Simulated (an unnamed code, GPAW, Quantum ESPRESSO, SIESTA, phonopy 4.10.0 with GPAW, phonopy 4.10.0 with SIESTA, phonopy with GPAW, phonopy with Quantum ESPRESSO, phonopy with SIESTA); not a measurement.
# Te2Mo (P-3m1): frozen phonons in the unit cell, part 2 of 2

Aim: the zone-centre modes of Te2Mo (P-3m1) from the forces on displaced atoms, in more than one program.

Quantum ESPRESSO 7.5; DFT LDA, scalar-relativistic, plane waves, JTH PAW pseudopotentials (first level; the others are named where they enter).

So far, highest optical zone-centre mode (no LO-TO term) (cm⁻¹): step 5 (force constants by phonopy, Quantum ESPRESSO LDA (own cell)) 256.

## 8. From forces to phonons, GPAW LDA (own cell)

Level of this step: DFT LDA, scalar-relativistic, plane waves, GPAW PAW setups (phonopy 4.10.0 with GPAW).

The input, phonons.py:

```python
import numpy as np
import phonopy

ph = phonopy.load('phonopy_disp.yaml', produce_fc=False, is_nac=False)
f = np.load('forces.npy')
ph.forces = f - f.mean(axis=1, keepdims=True)
ph.produce_force_constants()
ph.symmetrize_force_constants()
ph.run_qpoints([[0, 0, 0]])
print('THz', np.round(ph.qpoints.frequencies[0], 3))
ph.set_irreps([0, 0, 0], degeneracy_tolerance=0.05)
ph.show_irreps()
```

Started as:

```sh
> python phonons.py
```

What it wrote:

```text
THz [-0.    -0.     0.     3.43   3.43   4.972  5.513  5.513  7.651]

-------------------------------
  Irreducible representations
-------------------------------
q-point: [0. 0. 0.]
Point group: -3m
Point group at q-point: -3m

Original rotation matrices:

     1         2         3         4         5         6
 --------  --------  --------  --------  --------  --------
  1  0  0  -1  0  0   0 -1  0   0  1  0  -1  1  0   1 -1  0
  0  1  0   0 -1  0   1 -1  0  -1  1  0  -1  0  0   1  0  0
  0  0  1   0  0 -1   0  0  1   0  0 -1   0  0  1   0  0 -1

     7         8         9        10        11        12
 --------  --------  --------  --------  --------  --------
  0  1  0   0 -1  0   1 -1  0  -1  1  0  -1  0  0   1  0  0
  1  0  0  -1  0  0   0 -1  0   0  1  0  -1  1  0   1 -1  0
  0  0 -1   0  0  1   0  0 -1   0  0  1   0  0 -1   0  0  1

Transformation matrix:

 1.000 -0.000  0.000
 0.000  1.000  0.000
 0.000  0.000  1.000

Rotation matrices after transformation matrix:

     E         i        C3        S6        C3        S6
 --------  --------  --------  --------  --------  --------
  1  0  0  -1  0  0   0 -1  0   0  1  0  -1  1  0   1 -1  0
  0  1  0   0 -1  0   1 -1  0  -1  1  0  -1  0  0   1  0  0
  0  0  1   0  0 -1   0  0  1   0  0 -1   0  0  1   0  0 -1

    C2'       sgd       C2'       sgd       C2'       sgd
 --------  --------  --------  --------  --------  --------
  0  1  0   0 -1  0   1 -1  0  -1  1  0  -1  0  0   1  0  0
  1  0  0  -1  0  0   0 -1  0   0  1  0  -1  1  0   1 -1  0
  0  0 -1   0  0  1   0  0 -1   0  0  1   0  0 -1   0  0  1

Character table:

  1 (  -0.000): Not found. Try adjusting tolerance value in IRREPS.
    ( 3,   0.0) ( 3, 180.0) ( 0,   0.0) ( 0,   0.0) ( 0,   0.0) ( 0,   0.0)
    ( 1, 180.0) ( 1,   0.0) ( 1, 180.0) ( 1,   0.0) ( 1, 180.0) ( 1,   0.0)

  4 (   3.430): Eg
    ( 2,   0.0) ( 2,   0.0) ( 1, 180.0) ( 1, 180.0) ( 1, 180.0) ( 1, 180.0)
    ( 0,   0.0) ( 0,   0.0) ( 0,   0.0) ( 0,   0.0) ( 0,   0.0) ( 0,   0.0)

  6 (   4.972): A1g
    ( 1,   0.0) ( 1,   0.0) ( 1,   0.0) ( 1,   0.0) ( 1,   0.0) ( 1,   0.0)
    ( 1,   0.0) ( 1,   0.0) ( 1,   0.0) ( 1,   0.0) ( 1,   0.0) ( 1,   0.0)

  7 (   5.513): Eu
    ( 2,   0.0) ( 2, 180.0) ( 1, 180.0) ( 1,   0.0) ( 1, 180.0) ( 1,   0.0)
    ( 0,   0.0) ( 0,   0.0) ( 0,   0.0) ( 0,   0.0) ( 0,   0.0) ( 0,   0.0)

  9 (   7.651): A2u
    ( 1,   0.0) ( 1, 180.0) ( 1,   0.0) ( 1, 180.0) ( 1,   0.0) ( 1, 180.0)
    ( 1, 180.0) ( 1,   0.0) ( 1, 180.0) ( 1,   0.0) ( 1, 180.0) ( 1,   0.0)
```

Numbers from this step:

```yaml
highest_optical_zone_centre_mode_no_lo_to_term: 255.2 cm⁻¹
lowest_optical_zone_centre_mode: 114.4 cm⁻¹
```

No LO-TO term; unit eigenvectors of the mass-weighted matrix. The modes at Γ (shares of kinetic energy by element, %):

```csv
mode,frequency (cm⁻¹),Mo %,Te %
1,0.0,27,73
2,0.0,27,73
3,0.0,27,73
4,114.4,0,100
5,114.4,0,100
6,165.9,0,100
7,183.9,73,27
8,183.9,73,27
9,255.2,73,27
```

The highest optical mode goes from 255.8 cm⁻¹ in the first level to 255.2 cm⁻¹, in a cell 1.8 % smaller.

## 9. The two compared: Quantum ESPRESSO LDA JTH PAW 40 (own cell) and GPAW LDA 500 (own cell)

Modes are matched by rank at each shared wavevector, so modes of unlike symmetry can be paired where their order differs.

Numbers from this step:

| Property | Result |
| --- | --- |
| root-mean-square difference | 0.67 cm⁻¹ |
| largest difference | 1.43 cm⁻¹ |

Mode numbers are those of the first run; the acoustic modes at Γ are left out. Frequencies side by side, by row:

```csv
q (reciprocal lattice),mode,Quantum ESPRESSO LDA JTH PAW 40 (own cell) (cm⁻¹),GPAW LDA 500 (own cell) (cm⁻¹)
0 0 0,4,114.2,114.4
0 0 0,5,114.2,114.4
0 0 0,6,164.4,165.9
0 0 0,7,183.5,183.9
0 0 0,8,183.5,183.9
0 0 0,9,255.8,255.2
```

The largest difference on the solved modes is 1.43 cm⁻¹, 0.56 % of the first level's highest frequency.

## 10. Relaxing the cell, SIESTA LDA SZP

A level has its own equilibrium cell, which is sought here; levels that aren't relaxed below take the first one's cell. Strictly confined atomic orbitals (SZP) keep the basis small; forces then carry an error of the basis and a ripple from the real-space grid.

This step: DFT LDA, numerical atomic orbitals (SZP), PseudoDojo norm-conserving pseudopotentials converted to PSML (SIESTA 5.4.2).

The input, relax.py:

```python
import os
import numpy as np
from ase.io import read, write
from ase.units import Rydberg
from ase.calculators.siesta import Siesta
from ase.calculators.siesta.parameters import Species
from ase.constraints import FixSymmetry
from ase.optimize import BFGS
from ase.filters import FrechetCellFilter

def calculator(label):
    return Siesta(label='siesta', directory=label, command='mpirun -n 2 siesta < PREFIX.fdf > PREFIX.out', xc='PW92', basis_set='SZP',
                  energy_shift=0.02 * Rydberg, mesh_cutoff=400 * Rydberg, spin='non-polarized', pseudo_path=os.path.abspath('pseudo'), symlink_pseudos=True,
                  species=[Species(symbol=e, basis_set='SZP', pseudopotential=e + '.psml') for e in ['Mo', 'Te']],
                  fdf_arguments={'kgrid.MonkhorstPack': ['12 0 0 0.0', '0 12 0 0.0', '0 0 1 0.0'], 'SCF.DM.Tolerance': 1e-6, 'MaxSCFIterations': 200, 'SCF.MustConverge': True,
                                 'ElectronicTemperature': '0.1 eV', 'SCF.Mixer.Weight': 0.2, 'SCF.Mixer.History': 8, 'Diag.ParallelOverK': True})

atoms = read('POSCAR')
atoms.set_constraint(FixSymmetry(atoms, symprec=1e-3))
atoms.calc = calculator('relax')
opt = BFGS(FrechetCellFilter(atoms, mask=[1, 1, 0, 0, 0, 1]), trajectory='relax.traj')
if not opt.run(fmax=0.002, steps=80):
    raise RuntimeError('relaxation not converged')
print('cell', atoms.cell.cellpar().round(4), 'volume per atom', round(atoms.get_volume() / len(atoms), 4))
```

The input, POSCAR:

```
Mo Te
 1.0000000000000000
     3.4262399041223652    0.0000000000000000    0.0000000000000000
    -1.7131199770611829    2.9672107819961711    0.0000000000000000
     0.0000000000000000    0.0000000000000000   20.0000000000000000
 Mo  Te 
   1   2
Direct
  0.0000000000000000  0.0000000000000000  0.5000000000000000
  0.3333333333333333  0.6666666666666666  0.5928002000000000
  0.6666666666666665  0.3333333333333333  0.4071998000000000
```

Started as:

```sh
> python relax.py
```

What it wrote:

```text
[clock times left out]
Step          Energy          fmax
BFGS:    0    -7602.606115        0.400504
BFGS:    1    -7602.614776        0.369184
BFGS:    2    -7602.673546        0.091889
[...]
BFGS:    6    -7602.671911        0.113557
BFGS:    7    -7602.674201        0.001997
cell [  3.3289   3.3289  20.      90.      90.     120.    ] volume per atom 63.9783
```

Step by step:

```csv
step,energy less that of the first step (eV),largest force (eV/Å),volume (Å³)
1,0.0000,0.4005,203.33
2,-0.0087,0.3692,202.57
3,-0.0674,0.0919,192.21
4,-0.0678,0.0581,192.32
5,-0.0681,0.0014,192.07
6,-0.0681,0.0001,192.02
7,-0.0658,0.0230,189.71
8,-0.0681,0.0007,191.93
```

```csv
cell as run,before,after,change
a (Å),3.426,3.329,-2.8 %
b (Å),3.426,3.329,-2.8 %
```

The atoms that moved most (Å, along periodic axes as changes of fractional coordinates times the final cell, across vacuum about the mean position):

```csv
atom,dx,dy,dz,length
Te3,0.000,0.000,-0.079,0.079
Te2,0.000,0.000,0.079,0.079
```

Final coordinates:

```cif
data_structure
_symmetry_space_group_name_H-M 'P 1'
_symmetry_Int_Tables_number 1
_cell_length_a 3.3289
_cell_length_b 3.3289
_cell_length_c 20.0000
_cell_angle_alpha 90.000
_cell_angle_beta 90.000
_cell_angle_gamma 120.000
_cell_volume 191.93
loop_
_atom_site_label
_atom_site_type_symbol
_atom_site_fract_x
_atom_site_fract_y
_atom_site_fract_z
_atom_site_occupancy
Mo1 Mo 0.00000 0.00000 0.50000 1
Te2 Te 0.33333 0.66667 0.59675 1
Te3 Te 0.66667 0.33333 0.40325 1
```

Numbers from this step:

```yaml
area_per_atom: 3.199 Å²
```

The free energy falls by 22.7 meV an atom, and the optimiser's largest gradient, the cell's included, ends at 0.002 eV/Å.

## 11. Forces on displaced atoms, SIESTA LDA SZP (own cell)

In this tall cell the chosen directions point almost along c, so the in-plane shifts are only some thousandths of an Å and the in-plane and shear modes carry more noise.

The input, forces.py:

```python
import os
import numpy as np
from ase.io import read, write
from ase.units import Rydberg
from ase.calculators.siesta import Siesta
from ase.calculators.siesta.parameters import Species
from glob import glob

def calculator(label):
    return Siesta(label='siesta', directory=label, command='mpirun -n 2 siesta < PREFIX.fdf > PREFIX.out', xc='PW92', basis_set='SZP',
                  energy_shift=0.02 * Rydberg, mesh_cutoff=400 * Rydberg, spin='non-polarized', pseudo_path=os.path.abspath('pseudo'), symlink_pseudos=True,
                  species=[Species(symbol=e, basis_set='SZP', pseudopotential=e + '.psml') for e in ['Mo', 'Te']],
                  fdf_arguments={'kgrid.MonkhorstPack': ['12 0 0 0.0', '0 12 0 0.0', '0 0 1 0.0'], 'SCF.DM.Tolerance': 1e-6, 'MaxSCFIterations': 200, 'SCF.MustConverge': True,
                                 'ElectronicTemperature': '0.1 eV', 'SCF.Mixer.Weight': 0.2, 'SCF.Mixer.History': 8, 'Diag.ParallelOverK': True})

forces = []
for name in sorted(glob('POSCAR-*')):
    atoms = read(name, format='vasp')
    atoms.calc = calculator(name.replace('POSCAR', 'disp'))
    forces.append(atoms.get_forces())
    print(name, 'energy', round(atoms.get_potential_energy(), 6), 'eV  largest force', round(float(abs(forces[-1]).max()), 5), 'eV/A', flush=True)
np.save('forces.npy', np.array(forces))
```

The input, POSCAR:

```
Mo Te
 1.0000000000000000
     3.3288682421176001    0.0000000000000000    0.0000000000000000
    -1.6644341210588001    2.8828844635250888    0.0000000000000000
     0.0000000000000000    0.0000000000000000   20.0000000000000000
 Mo  Te 
   1   2
Direct
  0.0000000000000000  0.0000000000000000  0.5000000000000000
  0.3333333333333333  0.6666666666666666  0.5967522000000000
  0.6666666666666665  0.3333333333333333  0.4032478000000000
```

The input, displace.py:

```python
import phonopy
from phonopy.interface.calculator import read_crystal_structure, write_supercells_with_displacements

cell, info = read_crystal_structure('POSCAR', interface_mode='vasp')
ph = phonopy.Phonopy(cell, supercell_matrix=[1, 1, 1], primitive_matrix='P')
ph.generate_displacements(distance=0.02)
write_supercells_with_displacements('vasp', ph.supercell, ph.supercells_with_displacements)
ph.save('phonopy_disp.yaml')
print(len(ph.supercells_with_displacements), 'displaced supercells of', len(ph.supercell), 'atoms')
```

Started as:

```sh
> python displace.py
> python forces.py
```

What it wrote:

```text
POSCAR-001 energy -7602.627193 eV  largest force 0.36272 eV/A
POSCAR-002 energy -7602.627044 eV  largest force 0.21769 eV/A
POSCAR-003 energy -7602.629762 eV  largest force 0.22806 eV/A
```

The largest force components lie between 0.22 and 0.36 eV/Å.

## 12. From forces to phonons, SIESTA LDA SZP (own cell)

phonons.py is that of step 8.

Started as:

```sh
> python phonons.py
```

What it wrote:

```text
THz [-0.     0.     0.     3.494  3.494  4.978  5.473  5.473  8.033]

-------------------------------
  Irreducible representations
-------------------------------
q-point: [0. 0. 0.]
Point group: -3m
Point group at q-point: -3m

Original rotation matrices:

     1         2         3         4         5         6
 --------  --------  --------  --------  --------  --------
  1  0  0  -1  0  0   0 -1  0   0  1  0  -1  1  0   1 -1  0
  0  1  0   0 -1  0   1 -1  0  -1  1  0  -1  0  0   1  0  0
  0  0  1   0  0 -1   0  0  1   0  0 -1   0  0  1   0  0 -1

     7         8         9        10        11        12
 --------  --------  --------  --------  --------  --------
[...]
Transformation matrix:

 1.000  0.000  0.000
 0.000  1.000  0.000
 0.000  0.000  1.000

Rotation matrices after transformation matrix:

     E         i        C3        S6        C3        S6
 --------  --------  --------  --------  --------  --------
[...]
C2'       sgd       C2'       sgd       C2'       sgd
 --------  --------  --------  --------  --------  --------
[...]
1  0  0  -1  0  0   0 -1  0   0  1  0  -1  1  0   1 -1  0
  0  0 -1   0  0  1   0  0 -1   0  0  1   0  0 -1   0  0  1

Character table:

  1 (  -0.000): Not found. Try adjusting tolerance value in IRREPS.
    ( 3,   0.0) ( 3, 180.0) ( 0,   0.0) ( 0,   0.0) ( 0,   0.0) ( 0,   0.0)
    ( 1, 180.0) ( 1,   0.0) ( 1, 180.0) ( 1,   0.0) ( 1, 180.0) ( 1,   0.0)

  4 (   3.494): Eg
    ( 2,   0.0) ( 2,   0.0) ( 1, 180.0) ( 1, 180.0) ( 1, 180.0) ( 1, 180.0)
[...]
6 (   4.978): A1g
[...]
7 (   5.473): Eu
[...]
9 (   8.033): A2u
    ( 1,   0.0) ( 1, 180.0) ( 1,   0.0) ( 1, 180.0) ( 1,   0.0) ( 1, 180.0)
    ( 1, 180.0) ( 1,   0.0) ( 1, 180.0) ( 1,   0.0) ( 1, 180.0) ( 1,   0.0)
```

Numbers from this step:

```
highest optical zone-centre mode (no LO-TO term) : 267.9 cm⁻¹
lowest optical zone-centre mode                  : 116.5 cm⁻¹
```

No LO-TO term; unit eigenvectors of the mass-weighted matrix. Modes at Γ, with each element's share of the kinetic energy:

```csv
mode,frequency (cm⁻¹),Mo %,Te %
1,0.0,27,73
2,0.0,27,73
3,0.0,27,73
4,116.5,0,100
5,116.5,0,100
6,166.0,0,100
7,182.6,73,27
8,182.6,73,27
9,268.0,73,27
```

The highest optical mode goes from 256 cm⁻¹ in the first level to 268 cm⁻¹, in a cell 5.6 % smaller, which alone would push it that way.

## 13. Side by side: Quantum ESPRESSO LDA JTH PAW 40 (own cell) and SIESTA LDA SZP (own cell)

Modes are paired by rank here, not by symmetry.

Worked out from the results:

```
root-mean-square difference : 5.23 cm⁻¹
largest difference          : 12.17 cm⁻¹
```

Mode numbers are those of the first run; the acoustic modes at Γ are left out. Frequencies side by side, by row:

```csv
q (reciprocal lattice),mode,Quantum ESPRESSO LDA JTH PAW 40 (own cell) (cm⁻¹),SIESTA LDA SZP (own cell) (cm⁻¹)
0 0 0,4,114.2,116.5
0 0 0,5,114.2,116.5
0 0 0,6,164.4,166
0 0 0,7,183.5,182.6
0 0 0,8,183.5,182.6
0 0 0,9,255.8,267.9
```

The largest difference on the solved modes is 12.2 cm⁻¹, 4.8 % of the first level's highest frequency, between 256 and 268 cm⁻¹ as paired by rank.

## 14. All levels side by side

Results are set side by side.

Optical modes at the zone centre, no LO-TO term. Levels:

```csv
level,volume (Å³/atom),highest (cm⁻¹),median (cm⁻¹),lowest optical (cm⁻¹),imaginary modes
Quantum ESPRESSO LDA JTH PAW 40 (own cell),67.78,255.8,174,114.2,0
GPAW LDA 500 (own cell),66.58,255.2,174.9,114.4,0
SIESTA LDA SZP (own cell),63.98,267.9,174.3,116.5,0
```

The highest mode spans 255.2 to 267.9 cm⁻¹ over the rows.

## 15. Results

| Item | Value |
| --- | --- |
| space group after relaxation | P-3m1 |
| highest and lowest optical mode, Quantum ESPRESSO LDA JTH PAW 40 (own cell) | 256 and 114 cm⁻¹ |
| highest and lowest optical mode, GPAW LDA 500 (own cell) | 255 and 114 cm⁻¹ |
| highest and lowest optical mode, SIESTA LDA SZP (own cell) | 268 and 116 cm⁻¹ |
| highest optical zone-centre mode (no LO-TO term) (first level) | 255.8 cm⁻¹ |

In words: With Quantum ESPRESSO LDA the optical modes of Te2Mo at the zone centre run from 114 to 256 cm⁻¹, so it is stable at Γ. Each in its own relaxed cell, GPAW LDA 500 misses Quantum ESPRESSO LDA JTH PAW 40 by 0.26 %, and SIESTA LDA SZP, the farthest, misses it by 2.0 % of its highest frequency (root mean square). GPAW LDA 500 (own cell) and SIESTA LDA SZP (own cell) stand 2.1 % apart by the same measure. The cell of SIESTA LDA SZP differs by 5.6 % in volume, so its closeness in frequency holds a cancellation. Where modes are paired by rank, a crossing of modes can hide larger changes than these shares show. No row of the table has an imaginary mode at the zone centre; other wavevectors were not solved. These are harmonic frequencies at zero temperature: anharmonic shifts and linewidths and thermal expansion are left out. Spin-orbit coupling is left out, which can matter for the heavy elements here. The sheet is repeated along c with vacuum between and no cut of the Coulomb interaction. The sheet was typed on a prototype. The electrons are smeared by 0.1 eV in the forces, which acts like an electron temperature; in a metal or semimetal, modes can move by several per cent with it and with the k mesh.

[Host names and launcher messages were left out of these logs when they were recorded.]

[Logs are printed without paths, hosts, clocks, repeated set-up lines and the standing remarks that a program may print on its own settings, such as how far it seeks lower states.]

[Hosts, paths, dates, database ids (printed as entryN), source tags and the programs' standing remarks are cut or masked in the printed files.]
